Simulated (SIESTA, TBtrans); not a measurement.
## Green-function transport: 1,7-heptanedithiolate between adatoms on two Pt(111) faces, 3 x 3 cell

Which level of theory is enough for the transmission of 1,7-heptanedithiolate between adatoms on two Pt(111) faces, 3 x 3 cell? The current runs along the third cell vector; the first and last atoms are layers of the leads.

Main program and level: SIESTA 5.4.2 and TBtrans 5.4.2; PBE, numerical atomic orbitals (DZP), PseudoDojo norm-conserving files converted to PSML; other levels are named step by step, in the first sound run; inputs show where later runs differ.

This is a report of a sequence of runs, with most program output left out.

## 1. The structure

The cell holds 97 atoms: 74 Pt, 2 S, 14 H and 7 C. Its edges and angles: a = 8.422 Å, b = 8.422 Å, c = 33.391 Å, α = 90.0°, β = 90.0°, γ = 60.0°. Regions: left electrode layer, 27 atoms (27 Pt); scattering region, 43 atoms (20 Pt, 2 S, 14 H and 7 C); right electrode layer, 27 atoms (27 Pt). The structure's axis is c.

## 2. One principal layer of the lead

The half-infinite leads enter through self-energies, which come from the Hamiltonian of one bulk principal layer. This run also gives the lead's Fermi level, to which the junction is matched.

File ELEC.fdf:

```
SystemLabel ELEC
NumberOfAtoms 27
NumberOfSpecies 4
%block ChemicalSpeciesLabel
  1 78 Pt
  2 16 S
  3 1 H
  4 6 C
%endblock ChemicalSpeciesLabel
LatticeConstant 1.0 Ang
%block LatticeVectors
  8.421642 0.000000 0.000000
  4.210821 7.293356 0.000000
  0.000000 0.000000 6.876242
%endblock LatticeVectors
AtomicCoordinatesFormat Ang
%block AtomicCoordinatesAndAtomicSpecies
  0.000000 0.000000 1.146040 1
  1.403607 2.431119 1.146040 1
  2.807214 4.862237 1.146040 1
  2.807214 0.000000 1.146040 1
  4.210821 2.431119 1.146040 1
  5.614428 4.862237 1.146040 1
  5.614428 0.000000 1.146040 1
  7.018035 2.431119 1.146040 1
  8.421642 4.862237 1.146040 1
  1.403607 0.810373 3.438121 1
  2.807214 3.241491 3.438121 1
  4.210821 5.672610 3.438121 1
  4.210821 0.810373 3.438121 1
  5.614428 3.241491 3.438121 1
  7.018035 5.672610 3.438121 1
  7.018035 0.810373 3.438121 1
  8.421642 3.241491 3.438121 1
  9.825249 5.672610 3.438121 1
  2.807214 1.620746 5.730201 1
  4.210821 4.051864 5.730201 1
  5.614428 6.482983 5.730201 1
  5.614428 1.620746 5.730201 1
  7.018035 4.051864 5.730201 1
  8.421642 6.482983 5.730201 1
  8.421642 1.620746 5.730201 1
  9.825249 4.051864 5.730201 1
  11.228856 6.482983 5.730201 1
%endblock AtomicCoordinatesAndAtomicSpecies
XC.Functional GGA
XC.Authors PBE
PAO.BasisSize DZP
PAO.EnergyShift 0.01 Ry
PAO.SplitNorm 0.15
Mesh.Cutoff 300 Ry
ElectronicTemperature 300 K
Spin non-polarized
MaxSCFIterations 200
SCF.MustConverge true
SCF.DM.Tolerance 0.0001
SCF.H.Tolerance 0.001 eV
SCF.Mixer.Method Pulay
SCF.Mixer.Weight 0.05
SCF.Mixer.History 10
WriteMullikenPop 1
%block kgrid.MonkhorstPack
  4 0 0 0.0
  0 4 0 0.0
  0 0 14 0.0
%endblock kgrid.MonkhorstPack
Diag.ParallelOverK true
TS.HS.Save true
TS.DE.Save true
```

Launch:

```bash
OMP_NUM_THREADS=1 mpirun -n 4 siesta ELEC.fdf > dzp.lead.out
```

Elapsed: 3.1 min, on 4 MPI ranks of Arm Neoverse V1, shared host; peak memory 1.1 GiB.

Numbers from this step:

| Property | Result |
| --- | --- |
| free energy | -95917.2798 eV |
| Fermi energy | -2.052 eV |
| orbitals | 513 |
| largest coupling past the next principal layer | 0 eV |

SIESTA lists orbital radii in bohr. The longest on the lead's atoms, 6.39 bohr, is 3.38 Å, so two such orbitals overlap up to 6.77 Å; the nearest atoms of layers two apart are 9.31 Å apart. The projectors of the pseudopotentials let the Hamiltonian reach a little farther than the overlap.

A principal layer may touch only the next one. The stored Hamiltonian has no element past the next layer.

## 3. The junction at zero bias, case PBE, DZP

This step: PBE, numerical atomic orbitals (DZP), PseudoDojo norm-conserving files converted to PSML; periodic run of the junction (SIESTA 5.4.2).

The junction runs as a periodic cell, and its Hamiltonian is saved for the transmission.

File DEV.fdf:

```
SystemLabel DEV
NumberOfAtoms 97
NumberOfSpecies 4
%block ChemicalSpeciesLabel
  1 78 Pt
  2 16 S
  3 1 H
  4 6 C
%endblock ChemicalSpeciesLabel
LatticeConstant 1.0 Ang
%block LatticeVectors
  8.421642 0.000000 0.000000
  4.210821 7.293356 0.000000
  0.000000 0.000000 33.390774
%endblock LatticeVectors
AtomicCoordinatesFormat Ang
%block AtomicCoordinatesAndAtomicSpecies
  0.000000 0.000000 1.146040 1
  1.403607 2.431119 1.146040 1
  2.807214 4.862237 1.146040 1
  2.807214 0.000000 1.146040 1
  4.210821 2.431119 1.146040 1
  5.614428 4.862237 1.146040 1
  5.614428 0.000000 1.146040 1
  7.018035 2.431119 1.146040 1
  8.421642 4.862237 1.146040 1
  1.403607 0.810373 3.438121 1
  2.807214 3.241491 3.438121 1
  4.210821 5.672610 3.438121 1
  4.210821 0.810373 3.438121 1
  5.614428 3.241491 3.438121 1
  7.018035 5.672610 3.438121 1
  7.018035 0.810373 3.438121 1
  8.421642 3.241491 3.438121 1
  9.825249 5.672610 3.438121 1
  2.807214 1.620746 5.730201 1
  4.210821 4.051864 5.730201 1
  5.614428 6.482983 5.730201 1
  5.614428 1.620746 5.730201 1
  7.018035 4.051864 5.730201 1
  8.421642 6.482983 5.730201 1
  8.421642 1.620746 5.730201 1
  9.825249 4.051864 5.730201 1
  11.228856 6.482983 5.730201 1
  4.210821 2.431119 7.793074 1
  3.402268 0.858161 9.340462 2
  5.341360 0.050193 10.498309 3
[... 61 atom lines left out ...]
  5.614428 1.620746 32.244734 1
  7.018035 4.051864 32.244734 1
  8.421642 6.482983 32.244734 1
  8.421642 1.620746 32.244734 1
  9.825249 4.051864 32.244734 1
  11.228856 6.482983 32.244734 1
%endblock AtomicCoordinatesAndAtomicSpecies
XC.Functional GGA
XC.Authors PBE
PAO.BasisSize DZP
PAO.EnergyShift 0.01 Ry
PAO.SplitNorm 0.15
Mesh.Cutoff 300 Ry
ElectronicTemperature 300 K
Spin non-polarized
MaxSCFIterations 200
SCF.MustConverge true
SCF.DM.Tolerance 0.0001
SCF.H.Tolerance 0.001 eV
SCF.Mixer.Method Pulay
SCF.Mixer.Weight 0.05
SCF.Mixer.History 10
WriteMullikenPop 1
%block kgrid.MonkhorstPack
  4 0 0 0.0
  0 4 0 0.0
  0 0 2 0.0
%endblock kgrid.MonkhorstPack
%block TS.Elecs
  Left
  Right
%endblock TS.Elecs
%block TS.Elec.Left
  HS ELEC.TSHS
  chemical-potential Left
  semi-inf-direction -A3
  electrode-position 1
  bulk false
  Eta 0.0001 eV
  Out-of-core true
  tbt.Out-of-core false
%endblock TS.Elec.Left
%block TS.Elec.Right
  HS ELEC.TSHS
  chemical-potential Right
  semi-inf-direction +A3
  electrode-position end -1
  bulk false
  Eta 0.0001 eV
  Out-of-core true
  tbt.Out-of-core false
%endblock TS.Elec.Right
%block TS.ChemPots
  Left
  Right
%endblock TS.ChemPots
%block TS.ChemPot.Left
  mu V/2
  contour.eq
    begin
      C-Left
      T-Left
    end
%endblock TS.ChemPot.Left
%block TS.Contour.C-Left
  part circle
  from -120.0 eV + V/2 to -10 kT + V/2
  points 40
  method g-legendre
%endblock TS.Contour.C-Left
%block TS.Contour.T-Left
  part tail
  from prev to inf
  points 10
  method g-fermi
%endblock TS.Contour.T-Left
%block TS.ChemPot.Right
  mu -V/2
  contour.eq
    begin
      C-Right
      T-Right
    end
%endblock TS.ChemPot.Right
%block TS.Contour.C-Right
  part circle
  from -120.0 eV - V/2 to -10 kT - V/2
  points 40
  method g-legendre
%endblock TS.Contour.C-Right
%block TS.Contour.T-Right
  part tail
  from prev to inf
  points 10
  method g-fermi
%endblock TS.Contour.T-Right
TS.Elecs.Neglect.Principal true
TS.Contours.Eq.Pole 2.5 eV
%block TS.Contours.nEq
  neq
%endblock TS.Contours.nEq
%block TS.Contour.nEq.neq
  part line
  from -|V|/2 - 5 kT to |V|/2 + 5 kT
  delta 0.02 eV
  method mid-rule
%endblock TS.Contour.nEq.neq
SaveElectrostaticPotential true
DM.UseSaveDM true
SolutionMethod diagon
TS.HS.Save true
```

Launch:

```bash
OMP_NUM_THREADS=1 mpirun -n 4 siesta DEV.fdf > dzp.scf0.out
```

Elapsed: 62 min, on 4 MPI ranks; peak memory 1.9 GiB.

This step gave:

- free energy: -264837.3596 eV
- Fermi energy: -3.293 eV
- orbitals: 1593

This run is periodic; the leads' self-energies come in only at the next step. The largest force on an atom between the electrode layers is 1.7 eV/Å, so this geometry lies well off its minimum at this level.

## 4. Transmission at zero bias, case PBE, DZP

This step: PBE, numerical atomic orbitals (DZP), PseudoDojo norm-conserving files converted to PSML; Hamiltonian of the periodic cell between leads' self-energies (TBtrans 5.4.2).

With the Hamiltonian fixed, the transmission follows on an energy grid along the real axis; no further self-consistency is needed.

File TBT.fdf:

```
TS.Voltage 0 eV
TBT.HS DEV.TSHS
%block TBT.k
  4 0 0 0.0
  0 4 0 0.0
  0 0 1 0.0
%endblock TBT.k
%block TBT.Contour.line
  from -1.02 eV to 1.02 eV
  delta 0.04 eV
  method mid-rule
%endblock TBT.Contour.line
TBT.T.Bulk true
TBT.DOS.Gf true
TBT.T.Eig 3
TBT.Elecs.Eta 0.0001 eV
%include DEV.fdf
```

Launch:

```bash
OMP_NUM_THREADS=1 mpirun -n 4 tbtrans TBT.fdf > dzp.tbt0.out
```

Run time: 29 min. Hardware: 4 MPI ranks; peak memory 0.7 GiB.

This step gave:

```yaml
transmission_at_the_fermi_level: 0.01393
open_channels_of_the_lead: 16.23
conductance: 0.01369 G₀
thermopower: 52.94 μV/K
```

One spin. Transmission against energy, zero at the Fermi level:

energy (eV), transmission and a bar:
```
   -1.000     0.0427 #################
   -0.920     0.0233 #########
   -0.800     0.0161 ######
   -0.720     0.0206 ########
   -0.600     0.0261 ##########
   -0.520     0.0291 ###########
   -0.440     0.0357 ##############
   -0.320     0.0686 ###########################
   -0.280     0.0759 ##############################
   -0.240     0.0687 ###########################
   -0.160     0.0367 ###############
   -0.040     0.0171 #######
    0.000     0.0139 #####
    0.040     0.0092 ####
    0.160     0.0038 #
    0.240     0.0027 #
    0.320     0.0022 #
    0.440     0.0012 
    0.520     0.0007 
    0.600     0.0005 
    0.720     0.0003 
    0.800     0.0002 
    0.920     0.0002 
    1.000     0.0001
```

At the mean Fermi level; k in fractions of b1, b2. Transmission by k:

| k1 | k2 | weight | t |
| --- | --- | --- | --- |
| -0.25 | -8.54e-18 | 0.125 | 0.008286 |
| 0 | 0 | 0.0625 | 0.01583 |
| 0.5 | 1.71e-17 | 0.0625 | 0.00847 |
| -0.25 | 0.25 | 0.125 | 0.01566 |
| 0 | 0.25 | 0.125 | 0.008321 |
| 0.25 | 0.25 | 0.125 | 0.01279 |
| 0.5 | 0.25 | 0.125 | 0.02267 |
| -0.25 | 0.5 | 0.125 | 0.02256 |
| 0 | 0.5 | 0.0625 | 0.008531 |
| 0.5 | 0.5 | 0.0625 | 0.009402 |

One spin. Table of open channels of the lead by energy, zero at the Fermi level:

| energy (eV) | open channels of the lead |
| --- | --- |
| -1.000 | 16.8 |
| -0.960 | 17.6 |
| -0.880 | 16.5 |
| -0.840 | 15.0 |
| -0.800 | 14.6 |
| -0.720 | 13.9 |
| -0.680 | 13.9 |
| -0.640 | 13.9 |
| -0.560 | 13.9 |
| -0.520 | 13.9 |
| -0.440 | 16.8 |
| -0.400 | 15.7 |
| -0.360 | 16.5 |
| -0.280 | 17.6 |
| -0.240 | 17.6 |
| -0.200 | 17.0 |
| -0.120 | 18.5 |
| -0.080 | 17.3 |
| -0.040 | 16.6 |
| 0.000 | 16.2 |
| 0.040 | 13.2 |
| 0.080 | 12.9 |
| 0.120 | 11.8 |
| 0.200 | 11.6 |
| 0.240 | 9.18 |
| 0.280 | 7.68 |
| 0.360 | 7.68 |
| 0.400 | 8.43 |
| 0.440 | 8.98 |
| 0.520 | 7.68 |
| 0.560 | 6.93 |
| 0.640 | 6.19 |
| 0.680 | 6.19 |
| 0.720 | 6.19 |
| 0.800 | 5.81 |
| 0.840 | 5.81 |
| 0.880 | 5.81 |
| 0.960 | 5.81 |
| 1.000 | 5.81 |

Eigenchannel transmission, channel 1 against energy, zero at the Fermi level:

| energy (eV) | eigenchannel transmission, channel 1 |
| --- | --- |
| -1.000 | 0.0427 |
| -0.920 | 0.0233 |
| -0.800 | 0.0161 |
| -0.720 | 0.0206 |
| -0.600 | 0.0261 |
| -0.520 | 0.0291 |
| -0.440 | 0.0357 |
| -0.320 | 0.0686 |
| -0.240 | 0.0687 |
| -0.160 | 0.0367 |
| -0.040 | 0.0171 |
| 0.000 | 0.0139 |
| 0.040 | 0.00923 |
| 0.160 | 0.00378 |
| 0.240 | 0.00274 |
| 0.320 | 0.00224 |
| 0.440 | 0.00120 |
| 0.520 | 7.1e-4 |
| 0.600 | 5.2e-4 |
| 0.720 | 3.4e-4 |
| 0.800 | 2.4e-4 |
| 0.920 | 1.6e-4 |
| 1.000 | 1.3e-4 |

The conductance is 0.0137 G0. At the Fermi level one eigenchannel carries it, with T = 0.014 (means over the transverse mesh). The thermopower is positive, since T(E) falls through the Fermi level. By hand: With G0 = 2e²/h = 77.48 µS, G = 0.0137 × 77.48 µS = 1.06 µS, a resistance of 943 kΩ a cell. Mott's formula S = −(π²k²T/3e) d ln T/dE has the factor 7.33 µV/K × eV at 300 K; T(−0.05 eV) = 0.01840 and T(+0.05 eV) = 0.008519 give a slope of -7.70 per eV and S ≈ 56.4 µV/K, against 52.9 from the full integral.

## 5. The junction at zero bias, case basis SZP

This step: PBE, numerical atomic orbitals (SZP), PseudoDojo norm-conserving files converted to PSML; periodic run of the junction (SIESTA 5.4.2).

Changed here: basis SZP. A smaller basis is cheaper as a rule and a larger one more complete; the conductance shows what that is worth. The electrode was run again at this level first.

Edit DEV.fdf of step 3 so:

```diff
@@ -57,3 +57,3 @@
 XC.Authors PBE
-PAO.BasisSize DZP
+PAO.BasisSize SZP
 PAO.EnergyShift 0.01 Ry
```

Launch:

```bash
OMP_NUM_THREADS=1 mpirun -n 4 siesta DEV.fdf > szp.scf0.out
```

Elapsed: 25 min, on 4 MPI ranks; peak memory 1.6 GiB.

This step gave:

```
free energy  : -264812.2123 eV
Fermi energy : -3.408 eV
orbitals     : 1099
```

The largest force on an atom between the electrode layers is 2.7 eV/Å, so this geometry lies well off its minimum at this level.

## 6. Transmission at zero bias, case basis SZP

This step: PBE, numerical atomic orbitals (SZP), PseudoDojo norm-conserving files converted to PSML; Hamiltonian of the periodic cell between leads' self-energies (TBtrans 5.4.2).

TBT.fdf is that of step 4.

Launch:

```bash
OMP_NUM_THREADS=1 mpirun -n 4 tbtrans TBT.fdf > szp.tbt0.out
```

The job ended after 9.6 min (4 MPI ranks; peak memory 0.43 GiB).

Numbers from this step:

```
transmission at the Fermi level : 0.007864
conductance                     : 0.007773 G₀
thermopower                     : 58.73 μV/K
```

One spin. Transmission against energy, zero at the Fermi level:

| energy (eV) | transmission |
| --- | --- |
| -1.000 | 0.0139 |
| -0.920 | 0.00892 |
| -0.800 | 0.00473 |
| -0.720 | 0.00908 |
| -0.600 | 0.0113 |
| -0.520 | 0.0141 |
| -0.440 | 0.0158 |
| -0.320 | 0.0346 |
| -0.280 | 0.0404 |
| -0.240 | 0.0386 |
| -0.160 | 0.0223 |
| -0.040 | 0.00978 |
| 0.000 | 0.00786 |
| 0.040 | 0.00496 |
| 0.160 | 0.00192 |
| 0.240 | 0.00136 |
| 0.320 | 0.00111 |
| 0.440 | 5.3e-4 |
| 0.520 | 3.4e-4 |
| 0.600 | 2.4e-4 |
| 0.720 | 1.8e-4 |
| 0.800 | 1.4e-4 |
| 0.920 | 9.5e-5 |
| 1.000 | 7.8e-5 |

The conductance is 0.00777 G0, 0.57 times that of the case PBE, DZP. At the Fermi level one eigenchannel carries it, with T = 0.0079 (means over the transverse mesh). The thermopower is positive, since T(E) falls through the Fermi level. By hand: Mott's formula S = −(π²k²T/3e) d ln T/dE has the factor 7.33 µV/K × eV at 300 K; T(−0.05 eV) = 0.01078 and T(+0.05 eV) = 0.004553 give a slope of -8.62 per eV and S ≈ 63.2 µV/K, against 58.7 from the full integral.

## 7. The ladder of levels

This step: transmission of one junction over levels of basis, functional and code, with cost (SIESTA post-processed).

The levels are set side by side. They share one geometry, unless a row names other leads, so they differ by the settings that each row names.

Times from shared hosts. Ladder, by row:

| level | program | T at E_F, sum over listed spins | conductance (G0) | r.m.s. of T(E) from the first row | core-minutes, all zero-bias steps |
| --- | --- | --- | --- | --- | --- |
| PBE, DZP | TBtrans | 0.01393 | 0.01369 | 0 | 377.6 |
| basis SZP | TBtrans | 0.007864 | 0.007773 | 0.01329 | 142.6 |

1e-10 stands for smaller values and for energies where a level's lead has no channel. Table of transmission by energy, zero at the Fermi level:

| energy (eV) | PBE, DZP | basis SZP |
| --- | --- | --- |
| -1.000 | 0.0427 | 0.0139 |
| -0.920 | 0.0233 | 0.00892 |
| -0.880 | 0.0143 | 0.00532 |
| -0.800 | 0.0161 | 0.00473 |
| -0.720 | 0.0206 | 0.00908 |
| -0.640 | 0.0225 | 0.00956 |
| -0.600 | 0.0261 | 0.0113 |
| -0.520 | 0.0291 | 0.0141 |
| -0.440 | 0.0357 | 0.0158 |
| -0.360 | 0.0508 | 0.0239 |
| -0.320 | 0.0686 | 0.0346 |
| -0.280 | 0.0759 | 0.0404 |
| -0.240 | 0.0687 | 0.0386 |
| -0.160 | 0.0367 | 0.0223 |
| -0.120 | 0.0269 | 0.0162 |
| -0.040 | 0.0171 | 0.00978 |
| 0.000 | 0.0139 | 0.00786 |
| 0.040 | 0.00923 | 0.00496 |
| 0.120 | 0.00483 | 0.00246 |
| 0.160 | 0.00378 | 0.00192 |
| 0.240 | 0.00274 | 0.00136 |
| 0.320 | 0.00224 | 0.00111 |
| 0.360 | 0.00184 | 8.9e-4 |
| 0.440 | 0.00120 | 5.3e-4 |
| 0.520 | 7.1e-4 | 3.4e-4 |
| 0.600 | 5.2e-4 | 2.4e-4 |
| 0.640 | 4.5e-4 | 2.2e-4 |
| 0.720 | 3.4e-4 | 1.8e-4 |
| 0.800 | 2.4e-4 | 1.4e-4 |
| 0.880 | 1.8e-4 | 1.1e-4 |
| 0.920 | 1.6e-4 | 9.5e-5 |
| 1.000 | 1.3e-4 | 7.8e-5 |

## 8. Outcome

```
conductance, PBE, DZP  : 0.0137 G₀
conductance, basis SZP : 0.00777 G₀
```

The conductance is 0.0137 G0 by PBE, DZP and spans 0.00777 (basis SZP) to 0.0137 G0 (PBE, DZP) over the 2 levels of the ladder counted here; side tests aren't counted. So the choice matters moderately. Among rungs that give a conductance the cost spans 143 to 378 core-minutes on shared hosts, where costs within about 30 % count as alike and the number of cycles enters too; no other level comes within 10 % of the conductance by PBE, DZP. The geometry stands as built, unrelaxed; at zero bias the first case bears forces up to 1.7 eV/Å on atoms away from the electrode layers. Semilocal functionals misplace molecular levels, as a rule towards the Fermi level. The lower face lies in the electrode layer itself, so the junction's own Hamiltonian is kept there and the leads enter by their self-energies alone. The transverse mesh and the energy step were not refined, so the conductance is not shown to be converged. Spin-orbit coupling is left out. Of the session's 7 records, 1 is not shown: repeated electrode runs and relaxations, cycles of the same form as earlier ones, some side tests of settings, or summaries that rest on unsound runs.

[Logs are printed without paths, hosts, clocks, repeated set-up lines and the standing remarks that a program may print on its own settings, such as how far it seeks lower states.]

[Hosts, paths, dates, database ids (printed as entryN), source tags and the programs' standing remarks are cut or masked in the printed files.]
